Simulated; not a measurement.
# GaAs (zinc blende): bulk modulus from a few volumes

How stiff is zinc blende GaAs under hydrostatic load? Each row relaxes cell and atoms at a set pressure. The phase is followed to these pressures whether or not it stays the stable one.

Calculated with an electronic-structure code, PBEsol, PAW files of the set soft_1, cutoff 600 eV, Fermi–Dirac smearing 0.02 eV, k-mesh 9×9×9, no spin polarisation, no spin-orbit coupling.

The runs at 30 GPa are left out: their cell edges leave the smooth trend of the others, as when the structure changes.

Reference cell, relaxed at zero pressure with PBEsol (F-43m): a = 4.0017 Å, b = 4.0017 Å, c = 4.0017 Å, α = 60.00°, β = 60.00°, γ = 60.00°.

```csv
atom,x,y,z
As,0.7500,0.7500,0.7500
Ga,0.0000,0.0000,0.0000
```

| V (Å³/atom) | V/V0 | P (GPa) | E − E0 (meV/atom) |
| --- | --- | --- | --- |
| 24.2730 | 1.0713 | −4.006 | 21.7 |
| 21.2862 | 0.9395 | 4.999 | 20.2 |
| 20.2658 | 0.8945 | 9.997 | 67.3 |
| 19.4526 | 0.8586 | 14.999 | 130.3 |

V0 = 22.6567 Å³ an atom, where the residual pressure P0 is +0.001 GPa. **Question.** Fit the Birch–Murnaghan law and give the pressure and the energy at V = 18.7781 Å³ an atom, a row left out above.

With the Eulerian strain f = ½[(V0/V)^(2/3) − 1] and F = (P − P0)/[3f(1 + 2f)^(5/2)], the third-order law is the line F = B0 + (3/2) B0 (B′ − 4) f.

| f | F (GPa) |
| --- | --- |
| 0.05350 | 72.48 |
| 0.03859 | 71.70 |
| 0.02124 | 70.70 |
| −0.02245 | 66.74 |

A straight line through the 4 rows: the means are 0.02272 for f and 70.405 for F, Σ(Δx)² = 0.003242 and ΣΔxΔy = 0.2495, so the slope is 0.2495/0.003242 = 76.974 and the intercept 70.405 − (76.974)(0.02272) = 68.656.

Hence B0 = 68.7 GPa and B′ = 4 + (77.0)/(1.5 × 68.7) = 4.75. For the withheld volume f = 0.06667, F = 73.79 GPa and P = 20.18 GPa, an extrapolation past the fitted rows. The run itself gives 20.00 GPa, so the estimate misses by 0.18 GPa, more than the largest misfit of the fitted rows (0.06 GPa).

Integrating the same law gives E − E0 = (9/2) B0 V0 f²[1 + (B′ − 4) f] + P0(V0 − V), with 1 GPa Å³ = 6.2415 meV: 203.9 meV an atom. The run itself gives 203.6 meV, so the estimate misses by 0.3 meV; the fitted rows themselves lie up to 0.3 meV off the law.

Wall times in the study that this comes from, which may hold more runs than are used here (PBEsol, GaAs, 2 atoms, k-mesh 9×9×9, cutoff 600 eV), all on 4 threads of Arm Neoverse V2, shared host:

| run | runs | wall time |
| --- | --- | --- |
| cell relaxation | 2 | 3.7 to 5.8 s each |
| cell relaxation and bands | 5 | 4.9 to 7.8 s each |

[Logs are printed without paths, hosts, clocks, repeated set-up lines and the standing remarks that a program may print on its own settings, such as how far it seeks lower states.]
